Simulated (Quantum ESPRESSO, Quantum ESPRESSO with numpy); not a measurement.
Records of electronic-structure calculations.

```xyz
4
Lattice="4.134 0.000 0.000 0.000 4.134 0.000 0.000 0.000 7.229" Properties=species:S:1:pos:R:3 pbc="T T T" subject="Band extrema and thermoelectric coefficients of KScS2 (invented, CuAu-ordered zincblende type)" method="DFT PBE, scalar-relativistic, plane waves, GBRV ultrasoft pseudopotentials" program="Quantum ESPRESSO 7.5 and Quantum ESPRESSO with numpy post-processing" settings_of_one_run="cutoff 40 Ry, 6×6×4 k-mesh, fixed occupations, SCF threshold 1.00e-11 Ry" cost="6 runs, 11 min in all on 4 MPI ranks of Arm Neoverse V2, shared host (the runs of this entry)" notes="The structure was built from a prototype and need not be the compound’s stable phase. Semilocal functionals usually give gaps that are too small, and light masses that are too light along with them. The structure was built on a prototype and is not known to exist; its stability against other structures was not tested." gap="2.633 eV, indirect" valence_band_maximum="Γ" conduction_band_minimum="A" hole_masses_along_100_from_the_top_branch_down_m="9.68, 0.597" hole_masses_along_001_from_the_top_branch_down_m="16, 16" seebeck_coefficient_at_300_k_n_type_1e19_cm_minus3_x_y_z="-519, -519, -496 µV/K" seebeck_coefficient_at_300_k_p_type_1e19_cm_minus3_x_y_z="582, 582, 600 µV/K"
K     0.000    0.000    0.000
Sc    2.067    2.067    3.615
S     0.000    2.067    2.270
S     2.067    0.000    4.959
```

[Launcher and loader lines and one remark on files are left out of these logs.]

[Logs are printed without paths, hosts, clocks, repeated set-up lines and the standing remarks that a program may print on its own settings, such as how far it seeks lower states.]

[Hosts, paths, dates, database ids (printed as entryN), source tags and the programs' standing remarks are cut or masked in the printed files.]
